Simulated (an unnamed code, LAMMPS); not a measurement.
# Glassy 71SiO2-29BaO (mol %) (65 atoms): cheaper and dearer calculations compared, part 2 of 5

One fixed geometry of glassy 71SiO2-29BaO (mol %) (65 atoms) is solved on a ladder of settings. A setting counts as converged where the r.m.s. difference of forces stays under 1 % of the r.m.s. force.

unnamed code; Kohn-Sham DFT, PBE, PAW (set soft_2), plane waves.

The cell: 17 Si, 7 Ba and 41 O. The quench rate of 100 K/ps is many orders above laboratory rates. The network of bonds at the start is that of the classical potential that made the cell. The Brillouin zone is sampled at Γ only, in a cell whose shortest periodic width is 10 Å. The levels lack spin–orbit coupling.

So far. Step 4 (Cutoff 300 eV): Forces differ from the reference by 22 meV/Å r.m.s., 1.6 % of their size, over a tolerance of 1 %; the energy by +300 meV/atom, the pressure by +0.023 GPa and the gap by -0.030 eV. The setting is coarser than the default on purpose.

### 5. Charge -1 (smearing 0.025 eV, spin polarised)

One electron is added with the atoms held, which probes the frontier levels; spin is allowed. Besides, the occupations change to fermi-dirac smearing of 0.025 eV.

Contents of input.yaml:

```yaml
crystal:
  lattice:
    - [10.03371, 0.0, 0.0]
    - [0.0, 10.03371, 0.0]
    - [0.0, 0.0, 10.03371]
  atoms:
    [... the 65 atom lines of step 3 ...]
total_charge: -1
kpoints:
  mp_grid: { grid: [1, 1, 1] }
hamiltonian:
  xc: pbe
scf:
  occupations: { method: fermi_dirac, width: 0.025 }
  lower_state_search: "off"
output:
  forces: true
  stress: true
  populations: true
  dos:
    method: { smearing: { sigma: 0.15 } }
    de: 0.1
    projected: { site_lists: { Ba: [Ba], O: [O], Si: [Si] } }
  eigenvalues: true
  write_density: true
  write_potential: true
  volumetric_format: npy
magnetization:
  spin_polarized: true
```

Started as:

```bash
$ dft run input.yaml --threads 4 --pin off --max-ram 8192MiB --backend cpu --events-out ev --progress --plain --runs-dir out
```

Numbers of over 12 decimals in the logs are rounded to 6 here.

What it wrote:

```text
[...]
Crystal: 65 atoms, lattice volume = 1010.147 Å³
Basis set: ecut = 420 eV, 19837 PW (Γ), exchange–correlation on 144×144×144 points (8 copies of the dense FFT grid, shifted against one another)
Bands: 258, of which v1, the nominal top of the filled ones, is band 193 counted from 1 (192 counted from 0)
Symmetry: 1 space group operations
[...]
k-points: 1
[...]
SCF iter   1: F=—  HF=-75826.717272 eV  |F-HF|=—  |Δ(HF+E_count)|=         —  Δρ=3.94e-2 (↑3.94e-2 ↓3.94e-2)  dr2=1.19e2  dr2_m=0.00e0  M=0.000 μB ∫|m|=0.000 μB  β_m=0.30  ethr=3.10e-3  ⟨swp⟩=9.0  Hψ=1535  notcnv=0  defer=47
[...]
spin=Collinear: Kerker preconditioning applied to the charge; magnetization (m = ρ↑ − ρ↓) channel mixes plain (no charge-response kernel on spin).
SCF iter   2: F=—  HF=-75812.971757 eV  |F-HF|=—  |Δ(HF+E_count)|=    1.37e1  Δρ=2.54e-2 (↑2.54e-2 ↓2.54e-2)  dr2=7.90e1  dr2_m=0.00e0  M=0.000 μB ∫|m|=0.000 μB  β_m=0.55  ethr=3.10e-3  ⟨swp⟩=2.0  Hψ=483  notcnv=0  defer=55
[...]
spin=Collinear: Resta preconditioning applied to the charge; magnetization (m = ρ↑ − ρ↓) channel mixes plain (no charge-response kernel on spin).
SCF iter   3: F=—  HF=-75791.836802 eV  |F-HF|=—  |Δ(HF+E_count)|=    2.11e1  Δρ=9.58e-3 (↑9.58e-3 ↓9.58e-3)  dr2=1.60e1  dr2_m=0.00e0  M=0.000 μB ∫|m|=0.000 μB  β_m=0.70  ethr=3.10e-3  ⟨swp⟩=7.0  Hψ=744  notcnv=0  defer=57
SCF iter   4: F=—  HF=-75786.882541 eV  |F-HF|=—  |Δ(HF+E_count)|=    4.95e0  Δρ=4.86e-3 (↑4.86e-3 ↓4.86e-3)  dr2=1.41e0  dr2_m=0.00e0  M=0.000 μB ∫|m|=0.000 μB  β_m=0.81  ethr=3.10e-3  ⟨swp⟩=5.0  Hψ=470  notcnv=0  defer=57
[...]
SCF iter  16: F=—  HF=-75786.671871 eV  |F-HF|=—  |Δ(HF+E_count)|=   5.30e-7  Δρ=2.61e-6 (↑2.61e-6 ↓2.61e-6)  dr2=2.49e-7  dr2_m=0.00e0  M=0.000 μB ∫|m|=0.000 μB  β_m=0.75  ethr=1.43e-10  ⟨swp⟩=3.0  Hψ=388  notcnv=0  defer=61
SCF iter  17: F=-75786.671871 eV  HF=-75786.671871 eV  |F-HF|=6.82e-9  |Δ(HF+E_count)|=   1.22e-9  Δρ=6.80e-7 (↑6.80e-7 ↓6.80e-7)  dr2=2.84e-8  dr2_m=0.00e0  M=0.000 μB ∫|m|=0.000 μB  ethr=2.60e-11  ⟨swp⟩=23.0  Hψ=2620  notcnv=0
SCF 1 converged in 17 iterations: F = -75786.671871 eV  dr2 = 2.84e-8
[...]
SCF converged after 17 iterations
Magnetization: 0.0000 μB (192.5000 up, 192.5000 down)
Absolute magnetization: 0.0000 μB (∫|ρ↑−ρ↓|)
[...]
Per-site moments (μB) at R_I (Å): [(0.0, 0.647638), (0.0, 0.633936), (0.0, 0.639992), (0.0, 0.658731), (0.0, 0.634475), (0.0, 0.643590), (0.0, 0.641538), (0.0, 0.619153), [...]
Free energy (F): -75786.671871 eV
[...]
Internal energy: -75786.637214 eV  (E = F + TS)
E sigma→0 (E₀):  -75786.654543 eV
Entropy (-TS):   -0.034657 eV (-0.533 meV/atom)
Fermi energy:    8.374512 eV
[...]
Σ components = -75786.671871   (vs F -75786.671871, Δ=0.00e0)
--- Forces (eV/Å), atoms counted from 1 ---
  atom   1  Si     0.55056357     2.92374818     1.71176858
  atom   2  Si     0.91663163     0.27315972     5.02717179
  atom   3  Si     0.37356842    -0.03299506    -2.04073198
  atom   4  Si    -0.83515209     0.73117644     0.25325278
[...]
atom  65  O      1.08387626     1.00163720     0.92234636
  max |Σ_I F_I| component: 9.13e-5 eV/Å
--- Stress (GPa, compression-positive) ---
        5.809584       1.051379       0.977239
        1.051377       5.958919       0.156066
        0.977241       0.156066       3.664053
  P = ⅓ Tr σ = 5.1442 GPa (51.442 kbar)
--- Band table (eV) ---
[...]
--- Löwdin populations: 65 sites ---
  site symbol       q [e]    m [muB]
     0     Si      2.2412     0.0000
     1     Si      2.3114     0.0000
     2     Si      2.2520     0.0000
[...]
64      O      7.0241     0.0000
  spilling = 0.014398 (of n_electrons = 385.000000)
```

The job ended after 11 s (4 threads of Intel Xeon 6975P-C (Granite Rapids), shared host; peak memory 1.7 GiB).

The program notes that spin was on with no starting moments.

Keys that differ from the reference: magnetization.spin_polarized = true, scf.lower_state_search = "off", scf.occupations.width = 0.025 and total_charge = -1.

Forces differ from the reference by 54 meV/Å r.m.s., 4.0 % of their size. It took 1.6 times the reference's time (shared host, so rough). The charged cell sits on a uniform background, and 2 levels, counted over both spins, are partly filled, with a moment of 0.00 μB; smearing, self-interaction or a start without moments can each leave the charge so.

The run gave:

- free energy: -75786.6719 eV
- free energy per atom: -1165.9488 eV/atom
- SCF cycles: 17
- pressure: 5.144 GPa
- r.m.s. force component: 1.322 eV/Å
- longest force: 5.117 eV/Å
- Fermi energy: 8.375 eV
- levels partly filled by over 2 per cent: 2
- spilling of the projection: 0.0144

Length of the force by element and coordination:

| element | coordination | atoms | mean length of the force (eV/Å) | spread | least | most |
| --- | --- | --- | --- | --- | --- | --- |
| Ba | all | 7 | 0.844 | 0.342 | 0.378 | 1.57 |
| Ba | 6 | 1 | 0.920 | 0 | 0.920 | 0.920 |
| Ba | 7 | 1 | 0.852 | 0 | 0.852 | 0.852 |
| Ba | 8 | 3 | 0.561 | 0.132 | 0.378 | 0.681 |
| Ba | 9 | 1 | 1.57 | 0 | 1.57 | 1.57 |
| Ba | 11 | 1 | 0.892 | 0 | 0.892 | 0.892 |
| O | all | 41 | 2.02 | 1.05 | 0.185 | 4.36 |
| O | 2 | 9 | 2.42 | 1.11 | 1.06 | 4.36 |
| O | 3 | 22 | 1.83 | 1.04 | 0.308 | 4.31 |
| O | 4 | 9 | 2.15 | 0.929 | 0.185 | 3.48 |
| O | 5 | 1 | 1.38 | 0 | 1.38 | 1.38 |
| Si | all | 17 | 2.43 | 1.13 | 1.14 | 5.12 |

Löwdin charges by element and coordination (they lack the spilled electrons, 0.085 e an atom on average):

| element | coordination | atoms | mean charge (e) | spread | least | most |
| --- | --- | --- | --- | --- | --- | --- |
| Ba | all | 7 | 1.75 | 0.0257 | 1.71 | 1.80 |
| Ba | 6 | 1 | 1.75 | 0 | 1.75 | 1.75 |
| Ba | 7 | 1 | 1.74 | 0 | 1.74 | 1.74 |
| Ba | 8 | 3 | 1.74 | 0.0249 | 1.71 | 1.77 |
| Ba | 9 | 1 | 1.75 | 0 | 1.75 | 1.75 |
| Ba | 11 | 1 | 1.80 | 0 | 1.80 | 1.80 |
| O | all | 41 | -0.889 | 0.092 | -1.05 | -0.800 |
| O | 2 | 9 | -0.829 | 0.0555 | -0.986 | -0.804 |
| O | 3 | 22 | -0.874 | 0.0784 | -1.03 | -0.800 |
| O | 4 | 9 | -0.967 | 0.0883 | -1.05 | -0.837 |
| O | 5 | 1 | -1.04 | 0 | -1.04 | -1.04 |
| Si | all | 17 | 1.69 | 0.0525 | 1.59 | 1.77 |

States in the cell by windows of 1 eV, zero at the Fermi level; the larger projections on atomic orbitals stand beside the total:

| from (eV) | to (eV) | total up | total down | O p | Si p |
| --- | --- | --- | --- | --- | --- |
| -14 | -13 | 3.8 | 3.8 | 4.0 | 0.3 |
| -13 | -12 | 5.3 | 5.3 | 7.3 | 0.9 |
| -12 | -11 | 4.9 | 4.9 | 7.1 | 1.3 |
| -11 | -10 | 10.9 | 10.9 | 16.6 | 4.1 |
| -10 | -9 | 2.5 | 2.5 | 3.9 | 0.9 |
| -9 | -8 | 13.4 | 13.4 | 22.1 | 2.4 |
| -8 | -7 | 20.3 | 20.3 | 35.3 | 2.3 |
| -7 | -6 | 21.1 | 21.1 | 38.3 | 1.4 |
| -6 | -5 | 20.0 | 20.0 | 37.1 | 0.9 |
| -5 | -4 | 17.2 | 17.2 | 32.1 | 0.8 |
| -4 | -3 | 3.7 | 3.7 | 7.0 | 0.2 |
| -3 | -1 | 0.0 | 0.0 | 0.0 | 0.0 |
| -1 | 0 | 0.6 | 0.6 | 0.0 | 0.0 |
| 0 | 1 | 3.6 | 3.6 | 0.2 | 0.3 |
| 1 | 2 | 10.2 | 10.2 | 0.8 | 2.1 |
| 2 | 3 | 15.7 | 15.7 | 1.5 | 4.1 |
| 3 | 4 | 13.9 | 13.9 | 1.7 | 5.7 |

Between -26 and -14 eV lie 124 more states.

The levels nearest the highest filled one (over half full), pooled over k-points and spins:

| level less the highest filled one (eV) | occupation |
| --- | --- |
| -0.145 | 1 |
| -0.145 | 1 |
| -0.0258 | 1 |
| -0.0258 | 1 |
| 0 | 1 |
| 0 | 1 |
| 3.60 | 0.5 |
| 3.60 | 0.5 |
| 4.43 | 0 |
| 4.43 | 0 |
| 4.51 | 0 |
| 4.51 | 0 |

Valence density in the ac plane at fractional y = 0.717, with atoms of Si and Ba and O within 0.2 Å of it. It is the smooth field of the valence electrons, not physical close to the nuclei.

Ten steps, logarithmic in the rise over the least value, from '_' (0.0 e/Å³) to '@' (6.5 e/Å³), each cell a mean:
```
____::--====----==**%%%%##++::______________....________
______........::==**@@@@%%**--..________________________
____________....--++##%%##++::__________________........
..______..........--==++==::..______________..::--====--
==::..::--====--::....::....________________::==++****++
++--::==**%%%%++--....______________........--++********
++--::++%%@@@@##==::......______..::----::::--****++++**
==::::==##%%%%**==::::::::::....--==****++----++********
--....::==++++==----==++++==----==**%%@@##==::--++++++==
..........::::::::--++####++==--==**%%%%##==::..::----::
..::::............--++****++==--==++****==::..______....
::----::..______..::--======------------::..__________..
------::..__________..::::----==++==::..____________....
::----::..______________..::++####**==::____________....
::::....________________..--**@@@@%%**::..______..::----
==--..__________________..--**%%@@%%++::..____::==++**++
**==::____________..::::::--++**##**==::____..--++******
**++::..________::==++++====--======::..____::==****==++
**==::....____..--**%%%%##++--..::--::..____..==****++**
++--::::::::::::==##@@@@%%**==::----::..____..::==++****
::::--==++++==--==**%%%%**==--------::..______..::--==--
..::==##@@%%**==--==++++--::::::::::..__________........
__::++%%@@@@##++----==--::........__________....________
__..==**####**==--==++++==::..____________......________
```
Columns run along a (10.0 Å), rows up along c (10.0 Å). Atoms in or near the plane, at fractional coordinates: Si at (0.55, 0.21), Ba at (0.94, 0.26), Ba at (0.92, 0.73), O at (0.20, 0.72), O at (0.40, 0.93), O at (0.16, 0.06), O at (0.58, 0.37), O at (0.39, 0.19).

Electrostatic potential energy in the ac plane at fractional y = 0.717, with atoms of Si and Ba and O within 0.2 Å of it. With pseudopotentials it is smooth inside the atoms' cores, unlike the true potential.

Ten even steps from '_' (-39 eV) to '@' (12 eV), each cell a mean:
```
@@@@@@@@@@@@%%**====--::++@@@@@@@@@@@@@@@@@@@@@@@@@@@@@@
@@@@@@@@@@@@@@%%%%**..__::%%@@@@@@@@@@@@@@@@@@@@@@@@@@@@
@@@@@@@@@@@@@@@@@@%%==::++@@@@@@@@@@@@@@@@@@@@@@%%%%%%%%
%%@@@@@@@@@@@@@@@@@@@@%%@@@@@@@@@@@@@@@@@@@@%%%%##****##
##%%@@@@@@@@@@@@@@@@@@@@@@@@@@@@@@@@@@@@@@@@%%**==::--==
++%%@@@@##--==%%@@@@@@@@@@@@@@@@@@@@@@@@@@%%##==..____..
==##@@@@==____++@@@@@@@@@@@@@@@@@@@@@@@@@@%%##--..____..
++%%@@@@**::--##%%@@@@@@@@@@@@@@@@@@##**%%@@%%++::....::
##@@@@@@@@%%%%%%%%%%@@%%%%%%%%%%%%**....++@@%%##++====++
@@@@@@@@@@@@@@%%%%%%%%++++**++==++++::::**@@@@%%%%##%%%%
@@@@@@@@@@@@@@@@@@@@%%**++++..__..**####@@@@@@@@@@@@@@@@
@@@@@@@@@@@@@@@@@@@@@@%%%%++..__..**%%@@@@@@@@@@@@@@@@@@
@@@@@@@@@@@@@@@@@@@@@@@@%%##++==++##@@@@@@@@@@@@@@@@@@@@
@@@@@@@@@@@@@@@@@@@@@@@@@@%%##++--**@@@@@@@@@@@@@@%%@@@@
%%@@@@@@@@@@@@@@@@@@@@@@@@@@##..__..##@@@@@@@@%%%%######
**##%%@@@@@@@@@@@@@@@@@@@@@@##..__::%%@@@@@@%%%%**==--==
::**%%%%@@@@@@@@@@@@@@@@@@%%##++==**%%@@@@@@%%**--..____
..++##%%@@@@@@@@@@@@%%##%%**::__..++%%%%@@%%%%**::______
::++%%@@@@@@@@@@@@**::..====______::##%%@@%%%%**--..____
++##%%@@@@@@@@@@%%==____::==______==##%%@@@@%%##**--::--
%%%%@@@@%%%%@@%%##**----**##++--==##%%@@@@@@@@%%%%##**##
@@@@@@++..::**++--==**%%@@%%%%%%%%%%@@@@@@@@@@@@@@%%%%%%
@@@@%%--____==::____==%%@@@@@@@@@@@@@@@@@@@@@@@@@@@@@@@@
@@@@@@##====**::____==##@@@@@@@@@@@@@@@@@@@@@@@@@@@@@@@@
```
Columns run along a (10.0 Å; values clipped at the 3rd and 97th percentile), rows up along c (10.0 Å). Atoms in or near the plane, at fractional coordinates: Si at (0.55, 0.21), Ba at (0.94, 0.26), Ba at (0.92, 0.73), O at (0.20, 0.72), O at (0.40, 0.93), O at (0.16, 0.06), O at (0.58, 0.37), O at (0.39, 0.19).

[end of part 2 of 5]

[Logs are printed without paths, hosts, clocks, repeated set-up lines and the standing remarks that a program may print on its own settings, such as how far it seeks lower states.]

[Hosts, paths, dates, database ids (printed as entryN), source tags and the programs' standing remarks are cut or masked in the printed files.]
